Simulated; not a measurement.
## Lattice dynamics of CsBr (model cell, started as zinc blende)

How does CsBr (model cell, started as zinc blende) vibrate, and is this structure a minimum?

Main program and level: unnamed code; DFT PBEsol, scalar-relativistic, plane waves, PAW.

The structure was built from a prototype and need not be the compound's stable phase.

### Step 1. Set-up

Symmetry: F-43m, No. 216, cubic system. The conventional cell has a = 7.880 Å, b = 7.880 Å, c = 7.880 Å, α = 90.00°, β = 90.00°, γ = 90.00°. Nearest to Cs lie 4 Br at 3.41 Å. Nearest to Br lie 4 Cs at 3.41 Å. Farther neighbours and most contacts between anions are not listed.

### Step 2. Bringing the structure to rest

The cell and atoms are relaxed, since residual forces and stress would shift the frequencies.

input.yaml

```yaml
crystal:
  lattice:
    - [0.0, 3.94007, 3.94007]
    - [3.94007, 0.0, 3.94007]
    - [3.94007, 3.94007, 0.0]
  atoms:
    - { symbol: Cs, position: [0.0, 0.0, 0.0] }
    - { symbol: Br, position: [0.25, 0.25, 0.25] }
kpoints:
  mp_grid: { grid: [6, 6, 6] }
hamiltonian:
  xc: pbesol
scf:
  occupations: { method: gaussian, width: 0.02 }
output:
  forces: true
  stress: true
  eigenvalues: true
relax:
  adjacent_minimum: "off"
  f_tol: 0.005
  max_steps: 80
  cell: { stress_tol: 0.05 }
```

Command:

```sh
> dft run input.yaml --threads 4 --pin off --max-ram 7168MiB --backend cpu --events-out ev --progress --plain --runs-dir out
```

Numbers of over 12 decimals in the logs are rounded to 6 here.

Output:

```text
Engine: dft, aarch64-unknown-linux-gnu
Pseudopotentials: kind: paw
Pseudopotential: Cs, paw, valence charge 9, recommended cutoff 420 eV (normal), Cs.paw
Pseudopotential: Br, paw, valence charge 7, recommended cutoff 420 eV (normal), Br.paw
Functional definition: PBEsol
  exchange = pbesol_x
  correlation = pbesol_c
Crystal: 2 atoms, lattice volume = 122.332 Å³
Basis set: ecut = 420 eV, 2421 PW (Γ), exchange–correlation on 80×80×80 points (8 copies of the dense FFT grid, shifted against one another)
Bands: 12, of which v1, the nominal top of the filled ones, is band 8 counted from 1 (7 counted from 0)
Symmetry: 24 space group operations
Space group: F-43m (ITA 216), of the structure as read, at distance tolerance 5.0e-5 Å
k-points: 16 of 216 (time reversal used)
Non-local potential: Cs, projectors of the file, l = 0: 3, l = 1: 2, l = 2: 2, l = 3: 2
Non-local potential: Br, projectors of the file, l = 0: 2, l = 1: 2, l = 2: 2
PAW form: soft (Blöchl's): semilocal exchange-correlation on the pseudo side does not see the compensation charge
PAW frozen core: Cs, regenerated for the run's functional, and the local potential with it (the file was generated under x = pbe(κ = 0.804, μ = 0.219515), c = pbe(β = 0.066725))
PAW frozen core: Br, regenerated for the run's functional, and the local potential with it (the file was generated under x = pbe(κ = 0.804, μ = 0.219515), c = pbe(β = 0.066725))
PAW one-centre angular grid: Cs, 194 points (default); XC on 64 Gauss nodes
PAW one-centre angular grid: Br, 110 points (default); XC on 64 Gauss nodes
Initial density: superposition of atomic densities (neutral atoms: chi_scale 0, normalization atom), corrected by the library's trained network
Initial wavefunctions: pseudopotential atomic-orbital guess
Functional: x = pbesol(κ = 0.804, μ = 0.123457), c = pbesol(β = 0.046)
SCF iter   1: F=—  HF=-8325.621325 eV  |F-HF|=—  |Δ(HF+E_count)|=         —  Δρ=8.90e-4  dr2=1.19e-3  ethr=1.77e-3  ⟨swp⟩=8.3  Hψ=1459  notcnv=0
preconditioner: auto → none  [insulator: Δε(μ)=4.119 eV  Ē_g=11.204 eV  σ=0.020 eV  W_gap=1.00  n_scr=14 (ndim 8)  ℏωp=12.6 eV  f_vac=0.281  D(μ)=0.00/eV (n_scr^D=0)  ε∞_Penn≈2.3]
SCF iter   2: F=—  HF=-8325.621361 eV  |F-HF|=—  |Δ(HF+E_count)|=   3.64e-5  Δρ=4.16e-4  dr2=1.09e-4  ethr=7.44e-6  ⟨swp⟩=2.6  Hψ=524  notcnv=0
SCF iter   3: F=—  HF=-8325.621482 eV  |F-HF|=—  |Δ(HF+E_count)|=   1.21e-4  Δρ=1.45e-4  dr2=1.68e-5  ethr=6.80e-7  ⟨swp⟩=2.5  Hψ=341  notcnv=0
SCF iter   4: F=—  HF=-8325.621510 eV  |F-HF|=—  |Δ(HF+E_count)|=   2.76e-5  Δρ=1.50e-5  dr2=1.36e-7  ethr=1.05e-7  ⟨swp⟩=2.3  Hψ=324  notcnv=0
iter 5 did not close the SCF: its close was put off for the readings that it lacked (scf_convergence_deferred on its scf_iter line)
SCF iter   5: F=-8325.621511 eV  HF=-8325.621511 eV  |F-HF|=4.05e-8  |Δ(HF+E_count)|=   5.85e-7  Δρ=3.12e-6  dr2=4.44e-9  ethr=8.50e-10  ⟨swp⟩=2.1  Hψ=308  notcnv=0
SCF iter   6: F=-8325.621511 eV  HF=-8325.621511 eV  |F-HF|=3.64e-12  |Δ(HF+E_count)|=   4.60e-8  Δρ=2.77e-7  dr2=1.68e-10  ethr=2.78e-11  ⟨swp⟩=2.7  Hψ=751  notcnv=0
SCF 1 converged in 6 iterations: F = -8325.621511 eV  dr2 = 1.68e-10
  greatest PAW one-centre occupation: 0.926 electrons in one spin orbital (limit 2), on the Cs atom at site 0 (counted from 0), in its partial waves of l = 0
relax step   1: F+E_penalty+E_count = -8325.62151068 eV  Δ(F+E_penalty+E_count) = +0.000e0 eV  max|allowed force component| = 6.014e-17 eV/Å  Δτ_max = 0.0000 Å  P = +0.469 GPa  Ω = 122.332 Å³  (6 SCF iters, dr2 threshold 1.00e-7 eV, accepted)
Crystal: 2 atoms, lattice volume = 124.827 Å³
Initial density: handed on by an earlier stage of this run
Initial wavefunctions: those handed on with the density
iter 1 solved again at ethr=1.85e-6 eV; its pass at ethr=3.10e-3 eV (dr2=2.96e-4 eV) is discarded
SCF iter   1: F=—  HF=-8325.627232 eV  |F-HF|=—  |Δ(HF+E_count)|=         —  Δρ=2.88e-4  dr2=3.03e-4  ethr=1.85e-6  ⟨swp⟩=2.7  Hψ=1641  notcnv=0
preconditioner: auto → none  [insulator: Δε(μ)=4.149 eV  Ē_g=11.194 eV  σ=0.020 eV  W_gap=1.00  n_scr=14 (ndim 8)  ℏωp=12.4 eV  f_vac=0.291  D(μ)=0.00/eV (n_scr^D=0)  ε∞_Penn≈2.2]
SCF iter   2: F=—  HF=-8325.627166 eV  |F-HF|=—  |Δ(HF+E_count)|=   6.64e-5  Δρ=1.50e-4  dr2=3.98e-5  ethr=1.85e-6  ⟨swp⟩=2.6  Hψ=330  notcnv=0
SCF iter   3: F=—  HF=-8325.627181 eV  |F-HF|=—  |Δ(HF+E_count)|=   1.48e-5  Δρ=5.52e-5  dr2=5.83e-6  ethr=2.49e-7  ⟨swp⟩=2.0  Hψ=279  notcnv=0
SCF iter   4: F=-8325.627188 eV  HF=-8325.627188 eV  |F-HF|=2.32e-7  |Δ(HF+E_count)|=   7.24e-6  Δρ=7.38e-6  dr2=1.26e-7  ethr=1.25e-9  ⟨swp⟩=6.3  Hψ=1213  notcnv=0
SCF 2 converged in 4 iterations: F = -8325.627188 eV  dr2 = 1.26e-7
relax step   2: F+E_penalty+E_count = -8325.62718831 eV  Δ(F+E_penalty+E_count) = -5.678e-3 eV  max|allowed force component| = 4.510e-17 eV/Å  Δτ_max = 0.0000 Å  P = +0.272 GPa  Ω = 124.827 Å³  energy of the carried Pulay correction = -6.707e-5 eV  (4 SCF iters, dr2 threshold 2.00e-7 eV, accepted)
Crystal: 2 atoms, lattice volume = 128.455 Å³
Basis set: ecut = 420 eV, 2565 PW (Γ), exchange–correlation on 80×80×80 points (8 copies of the dense FFT grid, shifted against one another)
iter 1 solved again at ethr=4.02e-6 eV; its pass at ethr=3.10e-3 eV (dr2=6.43e-4 eV) is discarded
SCF iter   1: F=—  HF=-8325.630541 eV  |F-HF|=—  |Δ(HF+E_count)|=         —  Δρ=4.07e-4  dr2=6.41e-4  ethr=4.02e-6  ⟨swp⟩=2.1  Hψ=1690  notcnv=0
preconditioner: auto → none  [insulator: Δε(μ)=4.128 eV  Ē_g=11.158 eV  σ=0.020 eV  W_gap=1.00  n_scr=14 (ndim 8)  ℏωp=12.3 eV  f_vac=0.301  D(μ)=0.00/eV (n_scr^D=0)  ε∞_Penn≈2.2]
SCF iter   2: F=—  HF=-8325.630340 eV  |F-HF|=—  |Δ(HF+E_count)|=   2.01e-4  Δρ=2.11e-4  dr2=8.33e-5  ethr=4.01e-6  ⟨swp⟩=2.5  Hψ=346  notcnv=0
SCF iter   3: F=—  HF=-8325.630366 eV  |F-HF|=—  |Δ(HF+E_count)|=   2.57e-5  Δρ=7.65e-5  dr2=1.19e-5  ethr=5.21e-7  ⟨swp⟩=2.0  Hψ=295  notcnv=0
SCF iter   4: F=—  HF=-8325.630379 eV  |F-HF|=—  |Δ(HF+E_count)|=   1.34e-5  Δρ=1.07e-5  dr2=2.62e-7  ethr=7.42e-8  ⟨swp⟩=2.6  Hψ=324  notcnv=0
SCF iter   5: F=-8325.630380 eV  HF=-8325.630380 eV  |F-HF|=2.90e-8  |Δ(HF+E_count)|=   5.46e-7  Δρ=2.55e-6  dr2=9.30e-9  ethr=1.16e-9  ⟨swp⟩=7.0  Hψ=1067  notcnv=0
SCF 3 converged in 5 iterations: F = -8325.630380 eV  dr2 = 9.30e-9
relax step   3: F+E_penalty+E_count = -8325.63037972 eV  Δ(F+E_penalty+E_count) = -3.191e-3 eV  max|allowed force component| = 4.395e-17 eV/Å  Δτ_max = 0.0000 Å  P = +0.024 GPa  Ω = 128.455 Å³  energy of the carried Pulay correction = -1.623e-4 eV  (5 SCF iters, dr2 threshold 1.86e-7 eV, accepted)
Initial wavefunctions: pseudopotential atomic-orbital guess (no wavefunctions were taken with the density)
iter 1 solved again at ethr=2.08e-7 eV; its pass at ethr=3.10e-3 eV (dr2=3.32e-5 eV) is discarded
SCF iter   1: F=—  HF=-8325.630527 eV  |F-HF|=—  |Δ(HF+E_count)|=         —  Δρ=1.91e-5  dr2=7.32e-8  ethr=2.08e-7  ⟨swp⟩=3.8  Hψ=2097  notcnv=0
preconditioner: auto → none  [insulator: Δε(μ)=4.105 eV  Ē_g=11.152 eV  σ=0.020 eV  W_gap=1.00  n_scr=14 (ndim 8)  ℏωp=12.3 eV  f_vac=0.297  D(μ)=0.00/eV (n_scr^D=0)  ε∞_Penn≈2.2]
SCF iter   2: F=—  HF=-8325.630528 eV  |F-HF|=—  |Δ(HF+E_count)|=   1.31e-6  Δρ=9.91e-6  dr2=1.83e-8  ethr=4.58e-10  ⟨swp⟩=3.1  Hψ=370  notcnv=0
SCF iter   3: F=—  HF=-8325.630528 eV  |F-HF|=—  |Δ(HF+E_count)|=   3.53e-7  Δρ=1.28e-6  dr2=3.25e-9  ethr=1.15e-10  ⟨swp⟩=2.0  Hψ=304  notcnv=0
SCF iter   4: F=—  HF=-8325.630528 eV  |F-HF|=—  |Δ(HF+E_count)|=   1.69e-9  Δρ=1.96e-7  dr2=2.69e-11  ethr=2.03e-11  ⟨swp⟩=2.0  Hψ=304  notcnv=0
SCF iter   5: F=-8325.630528 eV  HF=-8325.630528 eV  |F-HF|=0.00e0  |Δ(HF+E_count)|=  5.28e-11  Δρ=4.67e-8  dr2=1.74e-12  ethr=1.00e-12  ⟨swp⟩=6.0  Hψ=884  notcnv=0
SCF 4 converged in 5 iterations: F = -8325.630528 eV  dr2 = 1.74e-12
relax step   4: F+E_penalty+E_count = -8325.63052845 eV  Δ(F+E_penalty+E_count) = -1.487e-4 eV  max|allowed force component| = 3.874e-17 eV/Å  Δτ_max = 0.0000 Å  P = +0.024 GPa  Ω = 128.455 Å³  stress off target by 2.36e-2 GPa  SCF on the basis re-selected at this cell (its energy is not comparable with the rows above)  (5 SCF iters)
basis re-selected at this cell: Δ(F+E_penalty+E_count) = -1.487e-4 eV, ΔP = -0.001 GPa vs the last step (what re-selecting the basis moved, of the pressure what is left beyond the Pulay correction that the steps carried, after the strain that the cell walked since its last selection, with what the two solves' SCF thresholds leave and, on support functions, any second-order correction that the steps lacked; it is no m [...]
SCF converged after 5 iterations
Free energy (F): -8325.630528 eV
Harris-Foulkes:  -8325.630528 eV  (|F-HF|=0.00e0)
Internal energy: -8325.630528 eV  (E = F + TS)
E sigma→0 (E₀):  -8325.630528 eV
Fermi energy:    1.495560 eV
--- Per-component energies (eV) ---
  E_band       = -110.574355
  E_kinetic    = 276.868404
  E_local      = -688.013316  (includes V_loc(G=0)·N_el)
  E_nonlocal   = 101.701060
  E_hartree    = 231.673763
  E_xc         = -435.189021
  E_vxc        = -231.144902  (∫ρ·V_xc dr)
  E_paw        = -7186.297039  (= ΣΔE_a)
  E_vpaw       = -33.333154  (= ΣTr[D̂ρ^β])
  E_aug_tail   = -0.000001  (compensation charges beyond the density's cutoff)
  E_ewald      = -626.610808
  E_core_change = 0.236430  (= ΣΔE_core)
  E_smearing   = -0.000000  (= −TS)
  E_closure    = 0.000000  (closes the sum)
  Σ components = -8325.630528   (vs F -8325.630528, Δ=0.00e0)
--- Forces (eV/Å), atoms counted from 1 ---
  atom   1  Cs    -0.00000000    -0.00000000    -0.00000000
  atom   2  Br     0.00000000     0.00000000     0.00000000
  max |Σ_I F_I| component: 3.35e-17 eV/Å
--- Stress (GPa, compression-positive) ---
        0.023631       0.000000      -0.000000
        0.000000       0.023631       0.000000
        0.000000       0.000000       0.023631
  P = ⅓ Tr σ = 0.0236 GPa (0.236 kbar)
--- Band table (eV; the first three rows and the last of 16) ---
  k-point 0: bands = [... 4 lower, -6.8258, -0.7988, -0.7988, -0.7988, 3.5477, 6.6404, 6.6404, 7.5910]
  k-point 1: bands = [... 4 lower, -6.8250, -0.8155, -0.7722, -0.7722, 3.9158, 6.4512, 6.4512, 7.3133]
  k-point 2: bands = [... 4 lower, -6.8254, -0.8154, -0.7203, -0.7203, 4.7366, 6.3965, 6.3965, 6.5566]
  k-point 15: bands = [... 4 lower, -6.7323, -0.9123, -0.6377, -0.5568, 5.1430, 5.5187, 7.2338, 7.4043]
--- Relaxed structure (3 steps of the walk, 3 accepted, 1 SCFs on fresh bases) ---
  F+E_penalty+E_count = -8325.63052845 eV   max|allowed force component| = 3.874e-17 eV/Å   (the final SCF, on the basis selected at the relaxed cell)
  cell:  # Å, volume = 128.4553 Å³
    - [0, 4.004738, 4.004738]
    - [4.004738, 0, 4.004738]
    - [4.004738, 4.004738, 0]
  atoms:
    - { symbol: Cs, position: [0, 0, 0] }
    - { symbol: Br, position: [0.25, 0.25, 0.25] }
```

Wall time 3.5 s (4 threads of Arm Neoverse V2, shared host); peak memory 0.41 GiB.

Relaxation path:

| step | energy less that of the first step (eV) | largest force component (eV/Å) | pressure (GPa) | volume (Å³) |
| --- | --- | --- | --- | --- |
| 1 | 0.0000 | 0.0000 | 0.47 | 122.33 |
| 2 | -0.0057 | 0.0000 | 0.27 | 124.83 |
| 3 | -0.0089 | 0.0000 | 0.02 | 128.46 |
| 4* | -0.0090 | 0.0000 | 0.02 | 128.46 |

Relaxation steps marked * repeat the geometry before them on a plane-wave basis chosen anew for their cell, so energy and pressure can jump there.

The run keeps the 24 symmetry operations that it works with, so distortions that break them were not tested.

| conventional cell, symmetrised | before | after | change |
| --- | --- | --- | --- |
| a (Å) | 7.880 | 8.009 | +1.6 % |
| b (Å) | 7.880 | 8.009 | +1.6 % |
| c (Å) | 7.880 | 8.009 | +1.6 % |
| volume (Å³/atom) | 61.17 | 64.23 | +5.0 % |

Final coordinates:

```
Cs Br
1.0
     0.00000    4.00474    4.00474
     4.00474    0.00000    4.00474
     4.00474    4.00474    0.00000
Cs Br
1 1
Direct
  0.00000 0.00000 0.00000
  0.25000 0.25000 0.25000
```

This step gave:

```yaml
pressure: 0.02363 GPa
gap_on_the_k_mesh: 4.104 eV
volume_per_atom: 64.23 Å³
direct_gap_on_mesh: 4.346 eV
```

In this step the volume went from 61.17 to 64.23 Å³/atom.

### Step 3. Tight relaxation

Phonons need a cell at rest on their own settings, so the relaxation is repeated with tight tolerances on forces and stress on the k mesh and occupations of the first response run.

input.yaml, the sections that differ from step 2:

```yaml
crystal:
  lattice:
    - [0.0, 4.0047375352, 4.0047375352]
    - [4.0047375352, 0.0, 4.0047375352]
    - [4.0047375352, 4.0047375352, 0.0]
  atoms:
    - { symbol: Cs, position: [0.0, 0.0, 0.0] }
    - { symbol: Br, position: [0.25, 0.25, 0.25] }
scf:
  occupations: { method: fixed }
relax:
  adjacent_minimum: "off"
  f_tol: 0.001
  max_steps: 60
  cell: { stress_tol: 0.01 }
# kpoints, hamiltonian, output: as in step 2
```

Output:

```text
[...]
Crystal: 2 atoms, lattice volume = 128.455 Å³
Basis set: ecut = 420 eV, 2565 PW (Γ), exchange–correlation on 80×80×80 points (8 copies of the dense FFT grid, shifted against one another)
Bands: 12, of which v1, the nominal top of the filled ones, is band 8 counted from 1 (7 counted from 0)
Symmetry: 24 space group operations
[...]
k-points: 16 of 216 (time reversal used)
[...]
k-point 15: bands = [... 4 lower, -6.7529, -0.9236, -0.6513, -0.5710, 5.1278, 5.5031, 7.2134, 7.3813]
--- Relaxed structure (3 steps of the walk, 3 accepted, 1 SCFs on fresh bases) ---
[...]
cell:  # Å, volume = 128.8326 Å³
    - [0, 4.008654, 4.008654]
    - [4.008654, 0, 4.008654]
    - [4.008654, 4.008654, 0]
  atoms:
    - { symbol: Cs, position: [0, 0, 0] }
    - { symbol: Br, position: [0.250000, 0.250000, 0.250000] }
[key lines of the parts left out:]
SCF converged after 5 iterations
Free energy (F): -8325.630559 eV
Fermi energy:    -0.570964 eV
P = ⅓ Tr σ = 0.0000 GPa (0.000 kbar)
```

Run time: 3.5 s. Hardware: 4 threads; peak memory 0.41 GiB.

Little changed from the start: no atom moved by 0.005 Å and no cell edge by 0.1 %.

This step gave:

| Quantity | Value |
| --- | --- |
| pressure | 4.55e-5 GPa |
| gap on the k-mesh | 4.102 eV |
| volume per atom | 64.42 Å³ |
| direct gap on mesh | 4.341 eV |

The forces vanish by symmetry and the pressure is 0.000 GPa, within the tolerances set. The cell now holds 64.42 Å³/atom.

[end of part 1 of 3]

[Logs are printed without paths, hosts, clocks, repeated set-up lines and the standing remarks that a program may print on its own settings, such as how far it seeks lower states.]

[Hosts, paths, dates, database ids (printed as entryN), source tags and the programs' standing remarks are cut or masked in the printed files.]
